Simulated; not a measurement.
# Gap series from Tc(0001) / 4.75 Å vacuum / Tc(0001), part 2 of 2

The current across several gaps between the same faces, first Tc(0001) / 4.75 Å vacuum / Tc(0001).

unnamed code; plane-wave DFT, LDA, PAW files; density and current solved under bias between two reservoirs (Landauer), atoms on ideal sites.

So far, I/V at the lowest positive bias, per cell (G₀): step 2 (gap of 4.75 Å) 0.0885; step 3 (another cell, gap 6.5 A, plane to plane) 0.0120.

### Step 4. Gap of 3.25 Å, plane to plane

The gap changes to 3.25 Å.

The cell differs from the one that the last finished run ended in (c 68.878 → 65.628 Å).

input.yaml reads:

```yaml
crystal:
  lattice:
    - [2.74, 0.0, 0.0]
    - [-1.37, 2.3729096064, 0.0]
    - [0.0, 0.0, 65.628]
  atoms:
    - { symbol: Tc, position: [0.3333333333, 0.6666666667, 0.1066617907] }
    - { symbol: Tc, position: [0.6666666667, 0.3333333333, 0.1401688304] }
    - { symbol: Tc, position: [0.3333333333, 0.6666666667, 0.1736758701] }
    - { symbol: Tc, position: [0.6666666667, 0.3333333333, 0.2071829097] }
    - { symbol: Tc, position: [0.3333333333, 0.6666666667, 0.2406899494] }
    - { symbol: Tc, position: [0.6666666667, 0.3333333333, 0.2741969891] }
    - { symbol: Tc, position: [0.3333333333, 0.6666666667, 0.3077040288] }
    - { symbol: Tc, position: [0.6666666667, 0.3333333333, 0.3412110684] }
    - { symbol: Tc, position: [0.3333333333, 0.6666666667, 0.3747181081] }
    - { symbol: Tc, position: [0.6666666667, 0.3333333333, 0.4082251478] }
    - { symbol: Tc, position: [0.3333333333, 0.6666666667, 0.4417321875] }
    - { symbol: Tc, position: [0.6666666667, 0.3333333333, 0.4752392272] }
    - { symbol: Tc, position: [0.6666666667, 0.3333333333, 0.5247607728] }
    - { symbol: Tc, position: [0.3333333333, 0.6666666667, 0.5582678125] }
    - { symbol: Tc, position: [0.6666666667, 0.3333333333, 0.5917748522] }
    - { symbol: Tc, position: [0.3333333333, 0.6666666667, 0.6252818919] }
    - { symbol: Tc, position: [0.6666666667, 0.3333333333, 0.6587889316] }
    - { symbol: Tc, position: [0.3333333333, 0.6666666667, 0.6922959712] }
    - { symbol: Tc, position: [0.6666666667, 0.3333333333, 0.7258030109] }
    - { symbol: Tc, position: [0.3333333333, 0.6666666667, 0.7593100506] }
    - { symbol: Tc, position: [0.6666666667, 0.3333333333, 0.7928170903] }
    - { symbol: Tc, position: [0.3333333333, 0.6666666667, 0.8263241299] }
    - { symbol: Tc, position: [0.6666666667, 0.3333333333, 0.8598311696] }
    - { symbol: Tc, position: [0.3333333333, 0.6666666667, 0.8933382093] }
kpoints:
  mp_grid: { grid: [8, 8, 1] }
hamiltonian:
  xc: lda
scf:
  occupations: { method: fermi_dirac, width: 0.1 }
  max_iter: 80
output:
  current_voltage:
    leads: [[5, 7], [17, 19]]
    bias: [0.6]
    kmesh: [18, 18]
    de: 0.036
    electrode_ends: [11, 12]
  write_potential: true
  write_density: true
  volumetric_format: npy
```

Started as:

```sh
$ dft run input.yaml --threads 4 --pin off --max-ram 15360MiB --backend cpu --events-out ev --progress --plain --runs-dir out
```

Numbers of over 12 decimals in the logs are rounded to 6 here.

What it wrote:

```text
[...]
Crystal: 24 atoms, lattice volume = 426.698 Å³
Basis set: ecut = 500 eV, 10535 PW (Γ)
Bands: 216, of which v1, the nominal top of the filled ones, is band 180 counted from 1 (179 counted from 0)
Symmetry: 12 space group operations
[...]
k-points: 10 of 64 (time reversal used)
[...]
k-point 2: bands = [... 176 lower, 16.3081, 16.3241, 16.4014, 16.4159, 16.6402, 16.6567, 16.7910, 16.8799, ... 32 higher]
  k-point 9: bands = [... 176 lower, 16.6952, 16.7208, 16.7930, 16.8226, 16.9640, 17.0029, 17.2797, 17.3384, ... 32 higher]
--- Current–voltage curve ---
[...]
electrodes : end at 31.19 and 34.44 Å
  density    : 347 bands, filled at a thermal energy of 1.000e-1 eV; current at 300 K
[...]
At 0 V the conductance is 3.5729e-5 S, 5.4953e14 S/m².
[key lines of the parts left out:]
SCF converged after 10 iterations
Free energy (F): -126746.561490 eV
Fermi energy:    16.843029 eV
```

Run time: 9.2 min. Hardware: 4 threads of Arm Neoverse V1, shared host; peak memory 4.5 GiB; 30 min of CPU time.

Numbers from this step:

```yaml
free_energy: -126746.5615 eV
energy_at_zero_smearing: -126746.1580 eV
fermi_energy: 16.84 eV
conductance_at_0_v: 5.50e14 S/m²
conductance_at_0_v_per_cell: 0.4611 G₀
current_at_0p6_v: 1.96e-5 A
voltage_drop_at_0p6_v: 0.4296 V
i_v_at_the_lowest_positive_bias_per_cell: 0.4215 G₀
```

Cell area 6.502 Å². Table of current through one cell, I by bias:

```csv
bias (V),"current through one cell, I (μA)"
0.000,0
0.600,19.6
```

I/V at 0.6 V is 0.4215 G0 per cell, against 0.01203 at 6.5 Å.

By hand for the two widest gaps: β = ln(0.0885/0.0120) / (6.5 − 4.75) Å = 1.14 Å⁻¹, and ħ²β²/8m = 0.9525 eV Å² × β² = 1.24 eV.

### Step 5. The ladder

Times are for 4 threads of Arm Neoverse V1, shared host. The runs compared:

```csv
no.,"gap (A, plane to plane)","I/V at the lowest positive bias, per cell (G₀)",current at 0.6 V (A),time,memory (GiB)
1,3.25,0.4215,1.96e-5,9.2 min,4.5
2,4.75,0.08854,4.12e-6,9 min,5.0
3,6.5,0.01203,5.59e-7,9.4 min,4.7
```

The runs together. The transmission per spin at 0 V, zone mean by energy, zero at the Fermi level:

```csv
energy (eV),3.25,4.75,6.5
-0.288,0.559,0.137,0.0131
-0.252,0.593,0.117,0.00974
-0.216,0.538,0.0796,0.0122
-0.180,0.496,0.0975,0.0252
-0.144,0.458,0.136,0.0253
-0.108,0.453,0.171,0.0276
-0.072,0.439,0.156,0.0179
-0.036,0.471,0.184,0.0199
0.000,0.472,0.198,0.0115
0.036,0.453,0.181,0.0121
0.072,0.440,0.168,0.0172
0.108,0.439,0.162,0.0440
0.144,0.464,0.184,0.0244
0.180,0.470,0.166,0.0174
0.216,0.394,0.128,0.0500
0.252,0.410,0.134,0.0127
0.288,0.452,0.177,0.0104
```

### Step 6. Summary of results

| Quantity | Value |
| --- | --- |
| I/V at 0.6 V, gap 3.25 Å | 0.4215 G0 per cell |
| I/V at 0.6 V, gap 4.75 Å | 0.08854 G0 per cell |
| I/V at 0.6 V, gap 6.5 Å | 0.01203 G0 per cell |
| decay constant β over all gaps | 1.10 Å⁻¹ |
| decay constant β between the two widest gaps | 1.14 Å⁻¹ |
| apparent barrier ħ²β²/8m from the widest gaps | 1.24 eV |

What this shows: Between the two widest gaps the current (at 0.6 V) falls by a factor of 3.1 per ångström (β = 1.1 Å⁻¹), an apparent barrier of 1.2 eV. The gaps are counted from plane to plane of nuclei. Over all gaps β is 1.1 Å⁻¹, lower, since the current saturates towards contact (0.42 G0 per cell at 3.25 Å). That is far under a work function; overlap of the surface potentials can't be assumed to explain it, and resonant states of the two faces may carry the current. The conductance at 0 V is 2.0 times I/V at 4.75 Å and 1.4 times I/V at 6.5 Å. At 6.5 Å the 0 V transmission averaged over ±0.3 eV is 0.021; the step from there to 0.012 is the change of the transmission under bias. The decay is taken from the current. At 0.6 V the share of the bias that falls between the cuts in the two leads rises from 72 % at 3.25 Å to 98.6 % at 6.5 Å. On every other k-point the current at 6.5 Å differs by up to 57 % (at 0.6 V), so these currents give the order of magnitude alone.

[Logs are printed without paths, hosts, clocks, repeated set-up lines and the standing remarks that a program may print on its own settings, such as how far it seeks lower states.]

[Hosts, paths, dates, database ids (printed as entryN), source tags and the programs' standing remarks are cut or masked in the printed files.]
